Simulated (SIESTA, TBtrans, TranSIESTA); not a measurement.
**Transport through Cu(111) with the stacking steps - + - + -**

Which level of theory is enough for the transmission of Cu(111) with the stacking steps - + - + -? The current runs along the third cell vector; the first and last atoms are layers of the leads.

Main program and level: SIESTA 5.4.2, TranSIESTA 5.4.2 and TBtrans 5.4.2; PBE, numerical atomic orbitals (DZP), PseudoDojo norm-conserving files converted to PSML; other levels are named step by step, in the first sound run; inputs show where later runs differ.

In doubt: a PseudoDojo file used here is known to give poor structures and forces, which bears on pressures, cells, forces and phonons.

### Step 1. The structure

The cell holds 18 atoms: 18 Cu. Its edges and angles: a = 2.574 Å, b = 2.574 Å, c = 37.828 Å, α = 90.0°, β = 90.0°, γ = 60.0°. Regions: left electrode layer, 3 atoms (3 Cu); scattering region, 12 atoms (12 Cu); right electrode layer, 3 atoms (3 Cu). The structure's axis is c.

As a file:

```
Cu
1.0
     2.57387    0.00000    0.00000
     1.28693    2.22904    0.00000
     0.00000    0.00000   37.82799
Cu
18
Direct
  0.00000 0.00000 0.02778
  0.33333 0.33333 0.08333
  0.66667 0.66667 0.13889
  0.00000 0.00000 0.19444
  0.33333 0.33333 0.25000
  0.66667 0.66667 0.30556
  0.33333 0.33333 0.36111
  0.66667 0.66667 0.41667
  0.33333 0.33333 0.47222
  0.66667 0.66667 0.52778
  0.33333 0.33333 0.58333
  0.66667 0.66667 0.63889
  0.00000 0.00000 0.69444
  0.33333 0.33333 0.75000
  0.66667 0.66667 0.80556
  0.00000 0.00000 0.86111
  0.33333 0.33333 0.91667
  0.66667 0.66667 0.97222
```

### Step 2. One principal layer of the lead

The half-infinite leads enter through self-energies, which come from the Hamiltonian of one bulk principal layer. This run also gives the lead's Fermi level, to which the junction is matched.

ELEC.fdf

```
SystemLabel ELEC
NumberOfAtoms 3
NumberOfSpecies 1
%block ChemicalSpeciesLabel
  1 29 Cu
%endblock ChemicalSpeciesLabel
LatticeConstant 1.0 Ang
%block LatticeVectors
  2.573869 0.000000 0.000000
  1.286934 2.229036 0.000000
  0.000000 0.000000 6.304665
%endblock LatticeVectors
AtomicCoordinatesFormat Ang
%block AtomicCoordinatesAndAtomicSpecies
  0.000000 0.000000 1.050777 1
  1.286934 0.743012 3.152332 1
  2.573869 1.486024 5.253887 1
%endblock AtomicCoordinatesAndAtomicSpecies
XC.Functional GGA
XC.Authors PBE
PAO.BasisSize DZP
PAO.EnergyShift 0.01 Ry
PAO.SplitNorm 0.15
Mesh.Cutoff 300 Ry
ElectronicTemperature 300 K
Spin non-polarized
MaxSCFIterations 200
SCF.MustConverge true
SCF.DM.Tolerance 0.0001
SCF.H.Tolerance 0.001 eV
SCF.Mixer.Method Pulay
SCF.Mixer.Weight 0.05
SCF.Mixer.History 10
WriteMullikenPop 1
%block kgrid.MonkhorstPack
  10 0 0 0.0
  0 10 0 0.0
  0 0 16 0.0
%endblock kgrid.MonkhorstPack
Diag.ParallelOverK true
TS.HS.Save true
TS.DE.Save true
```

Command:

```console
> OMP_NUM_THREADS=1 mpirun -n 8 siesta ELEC.fdf > dzp.lead.out
```

Log:

```text
[set-up: chosen lines alone; mixer, timer, moment and ruler lines and repeats of a warning are left out throughout]
                           *  WELCOME TO SIESTA  *
reinit: Reading from file ELEC.fdf
reinit: System Label: ELEC
Semicore shell(s) with  8 electrons included in the valence for Cu
%block PAO.Basis                 # Define Basis set
# WARNING: This information might be incomplete!
Cu                    5                    # Species label, number of l-shells
 n=3   0   1                         # n, l, Nzeta
   2.152
   1.000
 n=4   0   2                         # n, l, Nzeta
   6.292      4.520
   1.000      1.000
 n=3   1   1                         # n, l, Nzeta
   2.384
   1.000
 n=4   1   1                         # n, l, Nzeta
   6.292
   1.000
 n=3   2   2                         # n, l, Nzeta
   4.057      2.474
   1.000      1.000
%endblock PAO.Basis
siesta: System type = bulk
initatomlists: Number of atoms, orbitals, and projectors:      3    57    54
redata: Spin configuration                          = none
redata: Mesh Cutoff                                 =   300.0000 Ry
redata: Max. number of SCF Iter                     =      200
Total number of electrons:    57.000000
siesta: k-grid: Number of k-points = 860
Attempting to read DM from file... Failed...
InitMesh: MESH = 24 x 24 x 72 = 41472
InitMesh: Mesh cutoff (required, used) =   300.000   320.398 Ry
[...]
iscf     Eharris(eV)        E_KS(eV)     FreeEng(eV)     dDmax    Ef(eV) dHmax(eV)
   scf:    1   -15344.131937   -15433.377579   -15433.385289  1.852031  3.752233 26.736284
   scf:    2   -15457.492675   -15445.823510   -15445.830769  0.358534  2.918923 22.424273
   scf:    3   -15483.107431   -15474.978180   -15474.980257  1.241837 -0.849146  0.224823
   scf:    4   -15474.995008   -15474.990156   -15474.992374  0.023111 -0.817094  0.262112
   scf:    5   -15474.980132   -15474.987189   -15474.989606  0.070566 -0.986134  0.273293
   scf:    6   -15474.995264   -15474.992287   -15474.994626  0.016340 -0.992355  0.074581
   scf:    7   -15474.987157   -15474.990872   -15474.993134  0.008142 -1.040005  0.177979
   scf:    8   -15474.993247   -15474.992579   -15474.994893  0.005737 -1.014231  0.011071
mix: Pulay -- inversion failed, > SVD [rank/size] 4 / 7
   scf:    9   -15474.992582   -15474.992583   -15474.994900  0.000868 -1.014512  0.002954
   scf:   10   -15474.992582   -15474.992583   -15474.994900  0.000024 -1.014362  0.002208
   scf:   11   -15474.992583   -15474.992583   -15474.994900  0.000024 -1.014256  0.002043
   scf:   12   -15474.992583   -15474.992583   -15474.994900  0.000310 -1.012719  0.000623
   scf:   13   -15474.992583   -15474.992584   -15474.994899  0.000277 -1.013174  0.003967
   scf:   14   -15474.992582   -15474.992583   -15474.994900  0.000167 -1.012782  0.000613
   scf:   15   -15474.992583   -15474.992583   -15474.994900  0.000033 -1.012716  0.000002
SCF Convergence by DM+H criterion
max |DM_out - DM_in|         :     0.0000325305
max |H_out - H_in|      (eV) :     0.0000022248
SCF cycle converged after 15 iterations
[...]
siesta: E_KS(eV) =           -15474.9926
[...]
Max    0.000018    constrained
[...]
siesta: Final energy (eV):
siesta:  Band Struct. =   -2094.296909
siesta:       Kinetic =    7095.382600
siesta:       Hartree =    4651.602925
siesta:         Edftu =       0.000000
siesta:       Eso     =       0.000000
siesta:    Ext. field =       0.000000
siesta:         Exch. =   -1806.920002
siesta:         Corr. =     -95.827488
siesta:     Bulk bias =       0.000000
siesta:   Exch.-corr. =   -1902.747491
siesta:  Ion-electron =  -16525.326271
siesta:       Ion-ion =   -8793.904346
siesta:       Ekinion =       0.000000
siesta: D3 dispersion =       0.000000
siesta:         Total =  -15474.992583
siesta:         Fermi =      -1.012716
[...]
WARNING: BASIS_ENTHALPY and BASIS_HARRIS_ENTHALPY files are deprecated. They will be removed in future releases.
[...]
Mulliken Atomic Populations:
Atom #   charge [q] valence [e]  Species
     1    -0.000000   19.000000  Cu
     2     0.000000   19.000000  Cu
     3    -0.000000   19.000000  Cu
--------------------
 Total    -0.000000
[...]
Job completed
Job completed
```

Wall time 6.5 s (8 MPI ranks of INTEL XEON PLATINUM 8581C at 2.30GHz (Emerald Rapids), shared host); peak memory 1.3 GiB.

This step gave:

* free energy: -15474.9949 eV
* Fermi energy: -1.013 eV
* orbitals: 57
* largest coupling past the next principal layer: 0 eV

SIESTA lists orbital radii in bohr. The longest on the lead's atoms, 6.29 bohr, is 3.33 Å, so two such orbitals overlap up to 6.66 Å; the nearest atoms of layers two apart are 8.54 Å apart. The projectors of the pseudopotentials let the Hamiltonian reach a little farther than the overlap.

A principal layer may touch only the next one. The stored Hamiltonian has no element past the next layer.

### Step 3. Self-consistent junction, 0 V, case PBE, DZP

This step: PBE, numerical atomic orbitals (DZP), PseudoDojo norm-conserving files converted to PSML; open system by non-equilibrium Green functions (TranSIESTA 5.4.2).

Now the junction itself. A periodic cycle gives a start, then the density is found from Green functions with open boundaries, summed on a complex contour that starts below the deepest valence shell.

DEV.fdf

```
SystemLabel DEV
NumberOfAtoms 18
NumberOfSpecies 1
%block ChemicalSpeciesLabel
  1 29 Cu
%endblock ChemicalSpeciesLabel
LatticeConstant 1.0 Ang
%block LatticeVectors
  2.573869 0.000000 0.000000
  1.286934 2.229036 0.000000
  0.000000 0.000000 37.827990
%endblock LatticeVectors
AtomicCoordinatesFormat Ang
%block AtomicCoordinatesAndAtomicSpecies
  0.000000 0.000000 1.050777 1
  1.286934 0.743012 3.152332 1
  2.573869 1.486024 5.253887 1
  0.000000 0.000000 7.355442 1
  1.286934 0.743012 9.456997 1
  2.573869 1.486024 11.558552 1
  1.286934 0.743012 13.660107 1
  2.573869 1.486024 15.761662 1
  1.286934 0.743012 17.863217 1
  2.573869 1.486024 19.964772 1
  1.286934 0.743012 22.066327 1
  2.573869 1.486024 24.167882 1
  0.000000 0.000000 26.269437 1
  1.286934 0.743012 28.370992 1
  2.573869 1.486024 30.472547 1
  0.000000 0.000000 32.574102 1
  1.286934 0.743012 34.675657 1
  2.573869 1.486024 36.777212 1
%endblock AtomicCoordinatesAndAtomicSpecies
XC.Functional GGA
XC.Authors PBE
PAO.BasisSize DZP
PAO.EnergyShift 0.01 Ry
PAO.SplitNorm 0.15
Mesh.Cutoff 300 Ry
ElectronicTemperature 300 K
Spin non-polarized
MaxSCFIterations 200
SCF.MustConverge true
SCF.DM.Tolerance 0.002
SCF.H.Tolerance 0.03 eV
TS.SCF.DM.Tolerance 0.0001
TS.SCF.H.Tolerance 2.205e-04 Ry
SCF.Mixer.Method Pulay
SCF.Mixer.Weight 0.05
SCF.Mixer.History 10
WriteMullikenPop 1
%block kgrid.MonkhorstPack
  10 0 0 0.0
  0 10 0 0.0
  0 0 2 0.0
%endblock kgrid.MonkhorstPack
%block TS.Elecs
  Left
  Right
%endblock TS.Elecs
%block TS.Elec.Left
  HS ELEC.TSHS
  DM-init bulk
  chemical-potential Left
  semi-inf-direction -A3
  electrode-position 1
  bulk true
  Eta 0.0001 eV
  Out-of-core true
  tbt.Out-of-core false
%endblock TS.Elec.Left
%block TS.Elec.Right
  HS ELEC.TSHS
  DM-init bulk
  chemical-potential Right
  semi-inf-direction +A3
  electrode-position end -1
  bulk true
  Eta 0.0001 eV
  Out-of-core true
  tbt.Out-of-core false
%endblock TS.Elec.Right
%block TS.ChemPots
  Left
  Right
%endblock TS.ChemPots
%block TS.ChemPot.Left
  mu V/2
  contour.eq
    begin
      C-Left
      T-Left
    end
%endblock TS.ChemPot.Left
%block TS.Contour.C-Left
  part circle
  from -130.0 eV + V/2 to -10 kT + V/2
  points 40
  method g-legendre
%endblock TS.Contour.C-Left
%block TS.Contour.T-Left
  part tail
  from prev to inf
  points 10
  method g-fermi
%endblock TS.Contour.T-Left
%block TS.ChemPot.Right
  mu -V/2
  contour.eq
    begin
      C-Right
      T-Right
    end
%endblock TS.ChemPot.Right
%block TS.Contour.C-Right
  part circle
  from -130.0 eV - V/2 to -10 kT - V/2
  points 40
  method g-legendre
%endblock TS.Contour.C-Right
%block TS.Contour.T-Right
  part tail
  from prev to inf
  points 10
  method g-fermi
%endblock TS.Contour.T-Right
TS.Elecs.Neglect.Principal true
TS.Contours.Eq.Pole 2.5 eV
%block TS.Contours.nEq
  neq
%endblock TS.Contours.nEq
%block TS.Contour.nEq.neq
  part line
  from -|V|/2 - 5 kT to |V|/2 + 5 kT
  delta 0.02 eV
  method mid-rule
%endblock TS.Contour.nEq.neq
Diag.ParallelOverK true
SaveElectrostaticPotential true
DM.UseSaveDM true
SolutionMethod transiesta
TS.Voltage 0 eV
TS.SCF.dQ.Converge false
TS.Contours.nEq.Eta 0.005 eV
```

Command:

```console
> OMP_NUM_THREADS=1 mpirun -n 8 siesta DEV.fdf > dzp.scf0.out
```

Log:

```text
[set-up: chosen lines alone; mixer, timer, moment and ruler lines and repeats of a warning are left out throughout]
                           *  WELCOME TO SIESTA  *
reinit: Reading from file DEV.fdf
reinit: System Label: DEV
Semicore shell(s) with  8 electrons included in the valence for Cu
# WARNING: This information might be incomplete!
siesta: System type = bulk
initatomlists: Number of atoms, orbitals, and projectors:     18   342   324
redata: Spin configuration                          = none
redata: Mesh Cutoff                                 =   300.0000 Ry
redata: Max. number of SCF Iter                     =      200
Total number of electrons:   342.000000
siesta: k-grid: Number of k-points = 116
Electrode: Left has very few k-points in the semi-infinite direction, at least 20 is recommended.
ts: Voltage                                         =    0.0000 Volts
ts: Electronic temperature                          =  300.000000 K
ts: Solution method                                 =    BTD
ts:           >> Electrodes <<
ts: >> Left
ts:   Semi-infinite direction for electrode         = negative wrt. E3
ts:   Chemical shift                                =    0.000000 eV
ts:   Electronic temperature                        =  300.000000 K
ts:   Bulk H, S in electrode region                 =    T
ts: >> Right
ts:   Semi-infinite direction for electrode         = positive wrt. E3
ts:   Chemical shift                                =    0.000000 eV
ts:   Electronic temperature                        =  300.000000 K
ts:   Bulk H, S in electrode region                 =    T
ts:            >> Residual contour <<
ts:    Number of poles                              =   16
ts:          >> Equilibrium contour <<
 Left principal cell is perfect!
 Right principal cell is perfect!
Attempting to read DM, EDM from TSDE file... Failed...
Attempting to read DM from file... Failed...
transiesta: Initialization run using siesta
InitMesh: MESH = 24 x 24 x 400 = 230400
InitMesh: Mesh cutoff (required, used) =   300.000   309.026 Ry
[...]
iscf     Eharris(eV)        E_KS(eV)     FreeEng(eV)     dDmax    Ef(eV) dHmax(eV)
   scf:    1   -92059.770420   -92598.587701   -92598.626397  1.974565  3.740003 32.011151
   scf:    2   -89505.050744   -91623.536698   -91623.591902  0.459622  3.491346718.337283
   scf:    3   -92559.939659   -92134.587273   -92134.636385  0.108247  3.191253522.069956
   scf:    4   -92504.525756   -92357.465632   -92357.495643  0.178739  3.366228378.928916
   scf:    5   -92649.022289   -92646.091774   -92646.122626  0.773971  0.313452227.129846
   scf:    6   -92860.291351   -92799.983042   -92799.998430  0.532460 -2.330960 59.551234
   scf:    7   -92807.277074   -92804.186338   -92804.201595  0.008915 -2.290947 46.432870
   scf:    8   -92823.770575   -92815.093773   -92815.105754  0.033860 -2.342580 58.127325
   scf:    9   -92817.156890   -92816.130802   -92816.142759  0.001082 -2.338385 58.405212
   scf:   10   -92834.006267   -92825.575322   -92825.587609  0.010027 -2.322956 58.650702
   scf:   11   -92841.161548   -92833.852198   -92833.866150  0.009370 -2.297822 53.721711
   scf:   12   -92854.704907   -92848.522963   -92848.539422  0.020719 -2.352026  9.152530
   scf:   13   -92848.864209   -92848.699134   -92848.715539  0.001961 -2.341201  9.792221
   scf:   14   -92824.817013   -92843.145691   -92843.159198  0.049168 -2.430824 37.093801
   scf:   15   -92845.424194   -92844.322904   -92844.336822  0.003909 -2.410910 35.288261
   scf:   16   -92849.902624   -92847.918928   -92847.934457  0.021169 -2.482646 29.002462
   scf:   17   -92849.915720   -92849.030146   -92849.045838  0.004451 -2.451963 18.931464
   scf:   18   -92849.271430   -92849.154165   -92849.169891  0.001568 -2.455271 17.907311
   scf:   19   -92849.081499   -92849.118470   -92849.134189  0.000671 -2.454340 18.100726
   scf:   20   -92849.337992   -92849.237875   -92849.253612  0.003694 -2.447809 17.380783
   scf:   21   -92849.853430   -92849.916783   -92849.933209  0.006191 -2.408072  1.084842
   scf:   22   -92848.654578   -92849.509064   -92849.525078  0.010621 -2.496913 14.070847
   scf:   23   -92849.843324   -92849.688249   -92849.704434  0.004207 -2.512218 10.785973
   scf:   24   -92850.020223   -92849.901821   -92849.918186  0.005295 -2.508775  4.129277
[... further lines left out ...]
ts-q:   227.760    56.763     0.216    56.763     0.237 -0.237E-01
ts-scf:    9  -101589.099253  -101588.995739  -101588.995739  0.002521 -2.583357  1.654097
ts-q:   227.761    56.763     0.223    56.763     0.237 -0.155E-01
ts-scf:   10  -101589.268384  -101589.128345  -101589.128345  0.002869 -2.583357  1.107577
ts-q:   227.762    56.763     0.229    56.763     0.237 -0.900E-02
ts-scf:   11  -101589.355469  -101589.238323  -101589.238323  0.002188 -2.583357  0.671796
ts-q:   227.763    56.763     0.235    56.763     0.237 -0.106E-02
ts-scf:   12  -101589.541011  -101589.384952  -101589.384952  0.002377 -2.583357  0.143255
ts-q:   227.763    56.763     0.235    56.763     0.237 -0.688E-03
ts-scf:   13  -101589.430512  -101589.407451  -101589.407451  0.000363 -2.583357  0.135923
ts-q:   227.763    56.763     0.237    56.763     0.237  0.119E-02
ts-scf:   14  -101589.501184  -101589.452924  -101589.452924  0.000544 -2.583357  0.011778
ts-q:   227.763    56.763     0.237    56.763     0.237  0.130E-02
ts-scf:   15  -101589.484707  -101589.468737  -101589.468737  0.000273 -2.583357  0.017674
ts-q:   227.763    56.763     0.237    56.763     0.237  0.107E-02
ts-scf:   16  -101589.465864  -101589.467475  -101589.467475  0.000169 -2.583357  0.004541
ts-q:   227.763    56.763     0.237    56.763     0.237  0.111E-02
ts-scf:   17  -101589.473602  -101589.470513  -101589.470513  0.000154 -2.583357  0.007524
ts-q:   227.763    56.763     0.237    56.763     0.237  0.111E-02
ts-scf:   18  -101589.473398  -101589.471954  -101589.471954  0.000175 -2.583357  0.005349
ts-q:   227.763    56.763     0.237    56.763     0.237  0.107E-02
ts-scf:   19  -101589.469431  -101589.470728  -101589.470728  0.000137 -2.583357  0.003350
ts-q:   227.763    56.763     0.237    56.763     0.237  0.108E-02
ts-scf:   20  -101589.471487  -101589.471097  -101589.471097  0.000066 -2.583357  0.002427
SCF Convergence by DM+H criterion
max |DM_out - DM_in|         :     0.0000663721
max |H_out - H_in|      (eV) :     0.0024270189
     Q(TS) - Q(dev)          :     0.0010784881
SCF cycle converged after 20 iterations
[...]
siesta: E_KS(eV) =           -92849.9345
[...]
Max    0.234134    constrained
[...]
Max    0.033270    constrained
[...]
transiesta: Charge distribution, target =    342.00000
Total charge                  [Q]  :    342.00108
Device                        [D]  :    227.76326
Left                          [E1] :    56.76342
Left                 / device [C1] :     0.23719
Right                         [E2] :    56.76342
Right                / device [C2] :     0.23721
Other                         [O]  :      0.23658
Excess charge                [dQ]  :  1.07849E-03
[...]
siesta: Final energy (eV):
siesta:  Band Struct. =  -13098.964135
siesta:       Kinetic =   42572.744199
siesta:       Hartree =   27377.204443
siesta:         Edftu =       0.000000
siesta:       Eso     =       0.000000
siesta:    Ext. field =       0.000000
siesta:         Exch. =  -10841.631383
siesta:         Corr. =    -574.979556
siesta:     Bulk bias =       0.000000
siesta:   Exch.-corr. =  -11416.610939
siesta:  Ion-electron =  -98620.619975
siesta:       Ion-ion =  -52762.652185
siesta:       Ekinion =       0.000000
siesta: D3 dispersion =       0.000000
siesta:         Total =  -92849.934458
ts:         E-dN  =       0.000000
ts:     Band Stru =   -8724.865625
ts:       Kinetic =   28385.204386
ts:      Ion-elec =  -93172.616802
ts:         Total = -101589.471097
siesta:         Fermi =      -2.583357
siesta: Atomic forces (eV/Ang):
siesta:      1    0.000000   -0.000000   -0.002850
siesta:      2   -0.000003   -0.000001    0.006451
siesta:      3   -0.000032   -0.000019    0.220067
siesta:      4    0.000006    0.000003    0.020263
siesta:      5    0.000013    0.000000    0.033270
siesta:      6   -0.000102   -0.000059    0.027029
siesta:      7    0.000087    0.000050    0.007005
siesta:      8   -0.000070   -0.000040    0.003296
siesta:      9    0.000069    0.000040   -0.001105
siesta:     10   -0.000086   -0.000049   -0.011295
siesta:     11    0.000103    0.000060   -0.026265
siesta:     12   -0.000000   -0.000000   -0.032254
siesta:     13    0.000001    0.000000   -0.006486
siesta:     14    0.000012   -0.000001   -0.003179
siesta:     15   -0.000003   -0.000003    0.005114
siesta:     16    0.000031    0.000018   -0.234134
siesta:     17    0.000003    0.000002   -0.007202
siesta:     18    0.000000    0.000000    0.002920
siesta: ----------------------------------------
siesta:    Tot    0.000029    0.000001    0.000643
[...]
WARNING: BASIS_ENTHALPY and BASIS_HARRIS_ENTHALPY files are deprecated. They will be removed in future releases.
[...]
Mulliken Atomic Populations:
Atom #   charge [q] valence [e]  Species
     1    -0.000000   19.000000  Cu
     2     0.000023   18.999977  Cu
     3    -0.000328   19.000328  Cu
     4    -0.001441   19.001441  Cu
     5     0.004057   18.995943  Cu
     6     0.000461   18.999539  Cu
     7    -0.003273   19.003273  Cu
     8    -0.000211   19.000211  Cu
     9     0.000156   18.999844  Cu
    10    -0.002701   19.002701  Cu
    11     0.000104   18.999896  Cu
    12     0.003565   18.996435  Cu
    13    -0.001386   19.001386  Cu
    14     0.000249   18.999751  Cu
    15    -0.000042   19.000042  Cu
    16    -0.000317   19.000317  Cu
    17     0.000004   18.999996  Cu
    18    -0.000000   19.000000  Cu
--------------------
 Total    -0.001078
[...]
Job completed
Job completed
```

It took 1.9 min on 8 MPI ranks; peak memory 1.6 GiB.

This step gave:

| Quantity | Value |
| --- | --- |
| orbitals | 342 |
| excess charge of the open region | 0.00108 e |

The open region is not held to a fixed charge; it ends 0.0011 electron over neutrality, which is small.

(Part 1 of 4 ends here.)

[Logs are printed without paths, hosts, clocks, repeated set-up lines and the standing remarks that a program may print on its own settings, such as how far it seeks lower states.]

[Hosts, paths, dates, database ids (printed as entryN), source tags and the programs' standing remarks are cut or masked in the printed files.]

[The hand estimate by Mott's formula is printed only where it lies within 25 % of the full integral.]
